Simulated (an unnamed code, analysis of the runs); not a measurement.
# From contact to tunnelling in a linear Sc chain, part 3 of 4

Wanted: the passage from contact to tunnelling in a linear Sc chain.

unnamed code; DFT PBE, plane waves, PAW; relaxation of a chain's period (the session's first sound run).

So far, conductance of the junction (G₀): step 4 (transmission between the leads, stretch of the bond -0.2 Å) 2.48.

### 5. Transmission between the leads, stretch of the bond 0.3 Å

Level of this step: DFT PBE, plane waves, PAW; transmission of a junction in a chain (unnamed code).

The bond is now opened by 0.3 Å, the other bonds kept.

The cell differs from the one that the last finished run ended in (c 35.108 → 35.608 Å).

Input file input.yaml:

```yaml
crystal:
  lattice:
    - [7.5, 0.0, 0.0]
    - [0.0, 7.5, 0.0]
    - [0.0, 0.0, 35.607558315]
  atoms:
    - { symbol: Sc, position: [0.5, 0.5, 0.0], spin: 1.06 }
    - { symbol: Sc, position: [0.5, 0.5, 0.082631235], spin: 1.06 }
    - { symbol: Sc, position: [0.5, 0.5, 0.16526247], spin: 1.06 }
    - { symbol: Sc, position: [0.5, 0.5, 0.247893706], spin: 1.06 }
    - { symbol: Sc, position: [0.5, 0.5, 0.330524941], spin: 1.06 }
    - { symbol: Sc, position: [0.5, 0.5, 0.413156176], spin: 1.06 }
    - { symbol: Sc, position: [0.5, 0.5, 0.504212589], spin: 1.06 }
    - { symbol: Sc, position: [0.5, 0.5, 0.586843824], spin: 1.06 }
    - { symbol: Sc, position: [0.5, 0.5, 0.669475059], spin: 1.06 }
    - { symbol: Sc, position: [0.5, 0.5, 0.752106294], spin: 1.06 }
    - { symbol: Sc, position: [0.5, 0.5, 0.83473753], spin: 1.06 }
    - { symbol: Sc, position: [0.5, 0.5, 0.917368765], spin: 1.06 }
magnetization:
  spin_polarized: true
kpoints:
  mp_grid: { grid: [1, 1, 4] }
scf:
  occupations: { method: fermi_dirac, width: 0.05 }
hamiltonian:
  xc: pbe
output:
  transmission:
    e_range: [-2, 2]
    de: 0.035
    kmesh: [1, 1]
    reduced_basis: true
    leads: [[11, 0]]
  dos: { projected: true, e_range: [-4, 3] }
  write_potential: true
  write_density: true
  volumetric_format: npy
```

Launch:

```bash
$ dft run input.yaml --threads 4 --pin off --max-ram 8192MiB --backend cpu --events-out ev --progress --plain --runs-dir out
```

Numbers of over 12 decimals in the logs are rounded to 6 here.

What it wrote:

```text
[...]
Crystal: 12 atoms, lattice volume = 2002.925 Å³
Basis set: ecut = 420 eV, 39175 PW (Γ)
Bands: 87, of which v1, the nominal top of the filled ones, is band 66 counted from 1 (65 counted from 0)
Symmetry: 16 space group operations
[...]
k-points: 3 of 4
[...]
Starting moments: Σ|m| = 12.72 μB on 12 of 12 sites
[...]
SCF iter   1: F=—  HF=-25592.759662 eV  |F-HF|=—  |Δ(HF+E_count)|=         —  Δρ=1.41e-2 (↑1.41e-2 ↓7.63e-3)  dr2=1.71e1  dr2_m=4.72e-1  M=13.931 μB ∫|m|=13.931 μB  β_m=0.30  ethr=3.10e-3  ⟨swp⟩=8.2  Hψ=2111  notcnv=0
[...]
SCF iter  13: F=-25595.360847 eV  HF=-25595.360847 eV  |F-HF|=5.68e-10  |Δ(HF+E_count)|=   2.95e-8  Δρ=3.65e-7 (↑3.65e-7 ↓2.13e-7)  dr2=6.98e-9  dr2_m=9.32e-10  M=20.794 μB ∫|m|=20.794 μB  ethr=6.81e-11  ⟨swp⟩=1.0  Hψ=1377  notcnv=0
SCF 1 converged in 13 iterations: F = -25595.360847 eV  dr2 = 6.98e-9
[...]
transmission: 90 of 540 steps passed
transmission: 135 of 540 steps passed
[...]
transmission: 540 of 540 steps passed
[...]
SCF converged after 13 iterations
an eigenvalue changed by more than its tolerance at an iteration that met the thresholds in force, so the SCF went on 1 time: the last check found none over its tolerance
Magnetization: 20.7943 μB (76.3972 up, 55.6028 down)
Absolute magnetization: 20.7943 μB (∫|ρ↑−ρ↓|)
[...]
Per-site moments (μB) at R_I (Å): [(1.062061, 1.213697), (1.067849, 1.213697), (1.057898, 1.213697), (1.069478, 1.213697), (1.059003, 1.213697), (1.032648, 1.213697), (1.032648, 1.213697), (1.059003, 1.213697), (1.069478, 1.213697), (1.057898, 1.213697), (1.067849, 1.213697), (1.062061, 1.213697)]
Free energy (F): -25595.360847 eV
[...]
Internal energy: -25595.094673 eV  (E = F + TS)
E sigma→0 (E₀):  -25595.227760 eV
Entropy (-TS):   -0.266174 eV (-22.181 meV/atom)
Fermi energy:    -0.960575 eV
[...]
--- Band table (eV; the first three rows and the last of 6) ---
  k-point 0 ↑: bands = [... 62 lower, -1.6098, -1.5265, -1.5265, -1.4821, -1.4821, -1.4710, -1.3720, -1.3270, ... 31 higher]
  k-point 1 ↑: bands = [... 62 lower, -1.5765, -1.5765, -1.4657, -1.4246, -1.4246, -1.4019, -1.3699, -1.2852, ... 31 higher]
  k-point 2 ↑: bands = [... 62 lower, -1.6182, -1.6182, -1.4573, -1.4214, -1.3664, -1.3664, -1.3039, -1.3039, ... 31 higher]
  k-point 2 ↓: bands = [... 62 lower, -0.4251, -0.4251, -0.3947, -0.3947, -0.3884, -0.3681, -0.3139, -0.2976, ... 31 higher]
--- Transmission ---
  basis      : 497 plane waves across, 45 finite elements along
  points     : 1, standing for a mesh of 1 x 1
[...]
filled         : 5.0 meV under the level at which it is neutral
    channels       : 4.000000e0 up, 1.000000e0 down
[...]
junction   : crystal 0 to crystal 0, -1.47 to 31.19 Å
    transmission   : 3.269695e0 up, 9.898308e-1 down
[...]
conductance    : 3.2431e14 S/m² at 300 K (3.2451e14 on every other energy)
[...]
resistance     : 1.2167e-4 Ω µm² beyond half of each lead's own
```

The job ended after 2.1 min (4 threads of Arm Neoverse V1, shared host; peak memory 4.1 GiB; 7.6 min of CPU time).

Numbers from this step:

| Item | Value |
| --- | --- |
| energy at zero smearing | -25595.2278 eV |
| total moment | 20.79 μB |
| absolute moment | 20.79 μB |
| transmission at the energy nearest the Fermi level, spin up | 3.270 |
| transmission at the energy nearest the Fermi level, spin down | 0.9898 |
| step of the lead's Hamiltonian | 19.2 meV |
| conductance of the lead as this run defines it | 2.773 G₀ |
| conductance of the junction | 2.354 G₀ |

Transmission against energy, zero at the Fermi level:

```csv
energy (eV),spin up,spin down
-2.00,0.974,0.862
-1.90,0.977,0.992
-1.79,0.980,0.999
-1.69,0.983,0.999
-1.58,0.985,0.996
-1.48,0.987,0.990
-1.37,0.988,0.978
-1.23,0.990,0.960
-1.12,0.990,0.955
-1.02,0.991,0.960
-0.92,0.992,0.968
-0.81,1.87,0.976
-0.70,2.20,0.979
-0.60,2.55,0.978
-0.49,2.88,0.975
-0.39,3.15,0.972
-0.28,3.20,0.972
-0.18,3.29,0.976
-0.07,3.30,0.984
-0.01,3.27,0.990
0.07,4.19,0.995
0.17,4.17,0.999
0.20,5.12,0.999
0.28,4.94,1.000
0.38,4.93,1.97
0.48,4.94,3.22
0.59,4.72,3.60
0.69,4.06,4.75
0.80,2.36,5.81
0.91,1.89,5.80
1.01,1.61,5.47
1.11,0.927,5.52
1.22,0.983,5.04
1.29,1.04,4.33
1.36,0.741,4.05
1.47,0,1.99
1.57,0,1.63
1.68,0,1.000
1.78,0,0.994
1.89,0.409,0.985
1.99,1.27,0.983
```

Projected DOS an atom over height of the atomic layer and energy from the Fermi level. Layers: Sc Sc Sc Sc Sc Sc Sc Sc Sc Sc Sc Sc (hydrogen named only where alone); broadened by a Gaussian of 0.15 eV, since few k-points sample the long cell.

Ten even steps from '0' (0.00 states/eV) to '9' (5.45 states/eV), each cell a mean:
```
222222222222
555466455555
676688667666
887899878888
888899888888
565566556566
333344333333
333333333333
333433433333
233322333233
111100111111
000000000000
001011010011
111111111111
000000000000
000000000000
000000000000
000000000000
000000000000
000000000000
000000000000
000000000000
```
Columns: height of the atomic layer (Å) from 2.94 to 35.6 (not evenly spaced); rows upwards: energy from the Fermi level (eV) from -3.98 to 1.47.

The conductance is 2.35 G₀, with 4 spin-up and 1 spin-down channels open in the lead. The conductance is 0.95 times that of the last run that gave one. The lead's Hamiltonian steps by 19.2 meV, which the program lets pass, though it counts in the error estimate.

### 6. Landauer integrals

This step: Landauer integrals over the computed T(E), interpolated linearly between its energies (analysis of the runs above).

Conductance and thermopower are moments of T(E) over the thermal window; sliding the window along E stands for a gate that leaves T(E) rigid.

This step gave:

| Item | Value |
| --- | --- |
| conductance at 300 K, interpolated from T(E) | 2.317 G₀ |
| thermopower at 300 K | -11.19 μV/K |
| Lorenz number over L0 | 1.018 |
| spin polarisation of the transmission | 54.97 % |

T(E) held rigid; rough near sharp steps of T(E). Table of conductance at 300 K by shift of the leads' level:

shift of the leads' level (eV), conductance at 300 K (G₀) and a bar from the least value:
```
    -1.65       0.99 ###
    -1.55       0.99 ###
    -1.40       0.98 ###
    -1.30       0.98 ###
    -1.20       0.97 ###
    -1.10       0.97 ###
    -0.95       1.00 ###
    -0.85       1.24 #####
    -0.75       1.51 #######
    -0.65       1.69 #########
    -0.50       1.90 ###########
    -0.40       2.05 ############
    -0.30       2.08 ############
    -0.15       2.14 #############
    -0.05       2.18 #############
     0.05       2.51 ################
     0.15       2.67 #################
     0.30       3.13 #####################
     0.40       3.66 ##########################
     0.50       4.07 #############################
     0.65       4.15 ##############################
     0.75       4.14 ##############################
     0.85       3.97 ############################
     0.95       3.72 ##########################
     1.10       3.26 ######################
     1.20       3.04 ####################
     1.30       2.58 #################
     1.40       1.64 #########
     1.55       0.84 ##
     1.65       0.64
```

T(E) held rigid; rough near sharp steps of T(E). The thermopower at 300 K by shift of the leads' level:

shift of the leads' level (eV), thermopower at 300 K (μV/K) and a bar from the least value:
```
    -1.65        0.0 #########
    -1.55        0.1 #########
    -1.40        0.4 #########
    -1.30        0.4 #########
    -1.20        0.2 #########
    -1.10       -0.2 #########
    -0.95       -6.7 ######
    -0.85      -19.9 
    -0.75       -9.3 #####
    -0.65       -6.6 ######
    -0.50       -7.5 #####
    -0.40       -2.4 ########
    -0.30       -1.3 ########
    -0.15       -0.9 ########
    -0.05       -5.2 ######
     0.05       -7.9 #####
     0.15       -7.5 #####
     0.30       -8.4 #####
     0.40      -11.8 ####
     0.50       -3.7 #######
     0.65       -1.2 ########
     0.75        2.5 ##########
     0.85        3.9 ##########
     0.95        5.7 ###########
     1.10        4.6 ###########
     1.20        9.9 #############
     1.30       14.6 ###############
     1.40       49.3 ##############################
     1.55       16.0 ################
     1.65       26.4 ####################
```

The two levels move by half the bias each and T(E) is held rigid. Current from the zero-bias T(E) against bias:

```csv
bias (V),current from the zero-bias T(E) (μA)
0.000,0
0.100,18.0
0.200,36.3
0.300,54.8
0.400,73.7
0.500,93.3
0.600,113
0.700,134
0.800,155
0.900,178
1.000,201
1.100,224
1.200,247
1.300,270
1.400,292
1.500,315
1.600,336
1.700,357
1.800,377
1.900,395
2.000,413
```

By hand, Mott's formula: S = −(π²k²T/3e) d ln T/dE, and π²k²T/3e = 7.33 μV/K × eV at 300 K. The computed T is 4.29 at -0.075 eV and 5.19 at +0.065 eV (both spins added), so d ln T/dE ≈ 1.36 per eV and S ≈ -9.96 μV/K, against -11.2 from the integrals.

The thermopower is -11.2 μV/K. The Lorenz ratio is 1.02, where the Wiedemann-Franz law gives 1. Moving the level by up to 0.1 eV either way gives -11 to -1.5 μV/K.

### 7. Transmission, stretch of the bond 0.7 Å

This step: DFT PBE, plane waves, PAW; transmission of a junction in a chain (unnamed code).

The bond is now opened by 0.7 Å, the other bonds kept.

The cell differs from the one that the last finished run ended in (c 35.608 → 36.008 Å).

input.yaml, the sections that differ from step 5:

```yaml
crystal:
  lattice:
    - [7.5, 0.0, 0.0]
    - [0.0, 7.5, 0.0]
    - [0.0, 0.0, 36.007558315]
  atoms:
    - { symbol: Sc, position: [0.5, 0.5, 0.0], spin: 1.06 }
    - { symbol: Sc, position: [0.5, 0.5, 0.081713303], spin: 1.06 }
    - { symbol: Sc, position: [0.5, 0.5, 0.163426606], spin: 1.06 }
    - { symbol: Sc, position: [0.5, 0.5, 0.245139909], spin: 1.06 }
    - { symbol: Sc, position: [0.5, 0.5, 0.326853212], spin: 1.06 }
    - { symbol: Sc, position: [0.5, 0.5, 0.408566515], spin: 1.06 }
    - { symbol: Sc, position: [0.5, 0.5, 0.509720181], spin: 1.06 }
    - { symbol: Sc, position: [0.5, 0.5, 0.591433485], spin: 1.06 }
    - { symbol: Sc, position: [0.5, 0.5, 0.673146788], spin: 1.06 }
    - { symbol: Sc, position: [0.5, 0.5, 0.754860091], spin: 1.06 }
    - { symbol: Sc, position: [0.5, 0.5, 0.836573394], spin: 1.06 }
    - { symbol: Sc, position: [0.5, 0.5, 0.918286697], spin: 1.06 }
# magnetization, kpoints, scf, hamiltonian, output: as in step 5
```

What it wrote:

```text
[...]
Crystal: 12 atoms, lattice volume = 2025.425 Å³
Basis set: ecut = 420 eV, 39601 PW (Γ)
Bands: 87, of which v1, the nominal top of the filled ones, is band 66 counted from 1 (65 counted from 0)
Symmetry: 16 space group operations
[...]
k-points: 3 of 4
[...]
Starting moments: Σ|m| = 12.72 μB on 12 of 12 sites
[...]
filled         : 2.8 meV under the level at which it is neutral
    channels       : 5.000000e0 up, 1.000000e0 down
[...]
junction   : crystal 0 to crystal 0, -1.47 to 31.59 Å
    transmission   : 1.977212e0 up, 9.993123e-1 down
[...]
conductance    : 2.2730e14 S/m² at 300 K (2.2849e14 on every other energy)
[...]
resistance     : 2.1878e-5 Ω µm² beyond half of each lead's own
[key lines of the parts left out:]
SCF converged after 15 iterations
Magnetization: 20.6844 μB (76.3422 up, 55.6578 down)
Free energy (F): -25595.246295 eV
Fermi energy:    -0.988423 eV
```

It took 2.3 min on 4 threads; peak memory 4.1 GiB; 8.4 min of CPU time.

The conductance is 1.65 G₀, with 5 spin-up and 1 spin-down channels open in the lead. The conductance is 0.70 times that of the last run that gave one. The lead's Hamiltonian steps by 32.5 meV, which the program calls too much for a lead.

### 8. Transmission between the leads, stretch of the bond 1.2 Å

The bond is now opened by 1.2 Å, the other bonds kept.

The cell differs from the one that the last finished run ended in (c 36.008 → 36.508 Å).

input.yaml, the sections that differ from step 7:

```yaml
crystal:
  lattice:
    - [7.5, 0.0, 0.0]
    - [0.0, 7.5, 0.0]
    - [0.0, 0.0, 36.507558315]
  atoms:
    - { symbol: Sc, position: [0.5, 0.5, 0.0], spin: 1.06 }
    - { symbol: Sc, position: [0.5, 0.5, 0.080594175], spin: 1.06 }
    - { symbol: Sc, position: [0.5, 0.5, 0.161188349], spin: 1.06 }
    - { symbol: Sc, position: [0.5, 0.5, 0.241782524], spin: 1.06 }
    - { symbol: Sc, position: [0.5, 0.5, 0.322376698], spin: 1.06 }
    - { symbol: Sc, position: [0.5, 0.5, 0.402970873], spin: 1.06 }
    - { symbol: Sc, position: [0.5, 0.5, 0.516434953], spin: 1.06 }
    - { symbol: Sc, position: [0.5, 0.5, 0.597029127], spin: 1.06 }
    - { symbol: Sc, position: [0.5, 0.5, 0.677623302], spin: 1.06 }
    - { symbol: Sc, position: [0.5, 0.5, 0.758217476], spin: 1.06 }
    - { symbol: Sc, position: [0.5, 0.5, 0.838811651], spin: 1.06 }
    - { symbol: Sc, position: [0.5, 0.5, 0.919405825], spin: 1.06 }
# magnetization, kpoints, scf, hamiltonian, output: as in step 7
```

What it wrote:

```text
[...]
Crystal: 12 atoms, lattice volume = 2053.550 Å³
Basis set: ecut = 420 eV, 40131 PW (Γ)
Bands: 87, of which v1, the nominal top of the filled ones, is band 66 counted from 1 (65 counted from 0)
Symmetry: 16 space group operations
[...]
k-points: 3 of 4
[...]
Starting moments: Σ|m| = 12.72 μB on 12 of 12 sites
[...]
filled         : 2.8 meV under the level at which it is neutral
    channels       : 5.000000e0 up, 1.000000e0 down
[...]
junction   : crystal 0 to crystal 0, -1.47 to 32.09 Å
    transmission   : 1.174454e0 up, 9.370631e-1 down
[...]
conductance    : 1.5453e14 S/m² at 300 K (1.5433e14 on every other energy)
[...]
resistance     : 8.9830e-4 Ω µm² beyond half of each lead's own
[key lines of the parts left out:]
SCF converged after 15 iterations
Magnetization: 20.5604 μB (76.2802 up, 55.7198 down)
Free energy (F): -25595.057305 eV
Fermi energy:    -1.027176 eV
```

It took 2.2 min on 4 threads; peak memory 4.2 GiB.

The conductance is 1.12 G₀, with 5 spin-up and 1 spin-down channels open in the lead. The conductance is 0.68 times that of the last run that gave one. The lead's Hamiltonian steps by 40.3 meV, which the program calls too much for a lead.

### 9. Transmission between the leads, stretch of the bond 1.8 Å

The bond is now opened by 1.8 Å, the other bonds kept.

The cell differs from the one that the last finished run ended in (c 36.508 → 37.108 Å).

Input file input.yaml:

```yaml
crystal:
  lattice:
    - [7.5, 0.0, 0.0]
    - [0.0, 7.5, 0.0]
    - [0.0, 0.0, 37.107558315]
  atoms:
    - { symbol: Sc, position: [0.5, 0.5, 0.0], spin: 1.06 }
    - { symbol: Sc, position: [0.5, 0.5, 0.07929103], spin: 1.06 }
    - { symbol: Sc, position: [0.5, 0.5, 0.15858206], spin: 1.06 }
    - { symbol: Sc, position: [0.5, 0.5, 0.237873091], spin: 1.06 }
    - { symbol: Sc, position: [0.5, 0.5, 0.317164121], spin: 1.06 }
    - { symbol: Sc, position: [0.5, 0.5, 0.396455151], spin: 1.06 }
    - { symbol: Sc, position: [0.5, 0.5, 0.524253819], spin: 1.06 }
    - { symbol: Sc, position: [0.5, 0.5, 0.603544849], spin: 1.06 }
    - { symbol: Sc, position: [0.5, 0.5, 0.682835879], spin: 1.06 }
    - { symbol: Sc, position: [0.5, 0.5, 0.762126909], spin: 1.06 }
    - { symbol: Sc, position: [0.5, 0.5, 0.84141794], spin: 1.06 }
    - { symbol: Sc, position: [0.5, 0.5, 0.92070897], spin: 1.06 }
magnetization:
  spin_polarized: true
kpoints:
  mp_grid: { grid: [1, 1, 4] }
scf:
  occupations: { method: fermi_dirac, width: 0.05 }
hamiltonian:
  xc: pbe
output:
  transmission:
    e_range: [-2, 2]
    de: 0.035
    kmesh: [1, 1]
    reduced_basis: true
    leads: [[11, 0]]
  dos: { projected: true, e_range: [-4, 3] }
  write_potential: true
  write_density: true
  volumetric_format: npy
  elf: true
```

What it wrote:

```text
[...]
Crystal: 12 atoms, lattice volume = 2087.300 Å³
Basis set: ecut = 420 eV, 40893 PW (Γ)
Bands: 87, of which v1, the nominal top of the filled ones, is band 66 counted from 1 (65 counted from 0)
Symmetry: 16 space group operations
[...]
k-points: 3 of 4
[...]
Starting moments: Σ|m| = 12.72 μB on 12 of 12 sites
[...]
filled         : 5.4 meV under the level at which it is neutral
    channels       : 4.000000e0 up, 1.000000e0 down
[...]
junction   : crystal 0 to crystal 0, -1.47 to 32.69 Å
    transmission   : 7.046509e-1 up, 6.313786e-1 down
[...]
conductance    : 9.4069e13 S/m² at 300 K (9.4409e13 on every other energy)
[...]
resistance     : 5.6087e-3 Ω µm² beyond half of each lead's own
[key lines of the parts left out:]
SCF converged after 15 iterations
Magnetization: 20.3518 μB (76.1759 up, 55.8241 down)
Free energy (F): -25594.855681 eV
Fermi energy:    -1.070495 eV
```

Elapsed: 2.4 min, on 4 threads; peak memory 4.2 GiB.

Transmission against energy, zero at the Fermi level:

```csv
energy (eV),spin up,spin down
-2.000,0.143,0.00462
-1.895,0.159,0.0323
-1.790,0.178,0.0754
-1.685,0.201,0.150
-1.615,0.218,0.205
-1.510,0.242,0.274
-1.405,0.267,0.359
-1.300,0.293,0.499
-1.195,0.323,0.679
-1.090,0.359,0.820
-0.985,0.404,0.882
-0.915,0.438,0.893
-0.810,0.497,0.896
-0.705,0.551,0.902
-0.600,0.607,0.914
-0.495,0.656,0.921
-0.390,0.664,0.910
-0.285,0.667,0.866
-0.215,0.674,0.815
-0.110,0.689,0.719
-0.005,0.705,0.631
0.100,0.822,0.576
0.205,0.922,0.560
0.310,0.875,0.562
0.415,0.925,0.717
0.485,0.957,0.833
0.590,1.00,0.977
0.695,1.02,1.77
0.765,1.01,2.23
0.800,1.01,1.50
0.905,1.01,1.25
1.010,0.990,1.38
1.080,0.459,1.76
1.115,0.406,1.73
1.185,0.935,1.25
1.290,0.176,1.12
1.325,0.206,1.17
1.395,0.0242,1.04
1.500,0,1.03
1.605,0,0.960
1.710,0,0.594
1.815,0,0.703
1.885,0.0254,0.887
```

The conductance is 0.683 G₀, with 4 spin-up and 1 spin-down channels open in the lead. The conductance is 0.61 times that of the last run that gave one. The lead's Hamiltonian steps by 48.1 meV, which the program calls too much for a lead. The largest term of the program's error estimate is 7 %.

### 10. Landauer integrals

This step: Landauer integrals over the computed T(E), interpolated linearly between its energies (analysis of the runs above).

Numbers from this step:

| Item | Value |
| --- | --- |
| conductance at 300 K, interpolated from T(E) | 0.6837 G₀ |
| thermopower at 300 K | -0.8123 μV/K |
| Lorenz number over L0 | 1.019 |
| spin polarisation of the transmission | 6.472 % |

T(E) held rigid; rough near sharp steps of T(E). Conductance at 300 K against shift of the leads' level:

shift of the leads' level (eV), conductance at 300 K (G₀) and a bar from the least value:
```
     -1.6       0.22 
     -1.4       0.32 ###
     -1.2       0.49 ########
     -1.0       0.63 ###########
     -0.8       0.70 #############
     -0.6       0.76 ###############
     -0.4       0.79 ################
     -0.2       0.74 ##############
      0.0       0.68 #############
      0.2       0.72 ##############
      0.4       0.80 ################
      0.6       1.01 ######################
      0.8       1.31 ##############################
      1.0       1.17 ##########################
      1.2       0.85 #################
      1.4       0.56 ##########
      1.6       0.45 ######
```

T(E) held rigid; rough near sharp steps of T(E). The thermopower at 300 K by shift of the leads' level:

```csv
shift of the leads' level (eV),thermopower at 300 K (μV/K)
-1.65,-18.5
-1.55,-14.0
-1.40,-15.3
-1.30,-16.6
-1.20,-13.9
-1.10,-8.93
-0.95,-3.91
-0.85,-3.18
-0.75,-2.99
-0.65,-3.13
-0.50,-1.24
-0.40,0.857
-0.30,2.32
-0.15,3.73
-0.05,2.02
0.05,-1.65
0.15,-1.77
0.30,-3.38
0.40,-9.49
0.50,-8.02
0.65,-16.7
0.75,-3.77
0.85,9.14
0.95,-1.06
1.10,11.0
1.20,30.1
1.30,4.81
1.40,13.6
1.55,8.47
1.65,26.6
```

The two levels move by half the bias each and T(E) is held rigid. Current from the zero-bias T(E) against bias:

```csv
bias (V),current from the zero-bias T(E) (μA)
0.000,0
0.100,5.31
0.200,10.7
0.300,16.2
0.400,21.7
0.500,27.4
0.600,33.2
0.700,39.0
0.800,45.1
0.900,51.3
1.000,57.8
1.100,64.5
1.200,71.2
1.300,78.2
1.400,85.7
1.500,93.5
1.600,101
1.700,109
1.800,116
1.900,123
2.000,130
```

The thermopower is -0.812 μV/K. The Lorenz ratio is 1.02, where the Wiedemann-Franz law gives 1. Moving the level by up to 0.1 eV either way gives -1.6 to 3.5 μV/K.

(Continued in part 4 of 4.)

[Logs are printed without paths, hosts, clocks, repeated set-up lines and the standing remarks that a program may print on its own settings, such as how far it seeks lower states.]

[Hosts, paths, dates, database ids (printed as entryN), source tags and the programs' standing remarks are cut or masked in the printed files.]
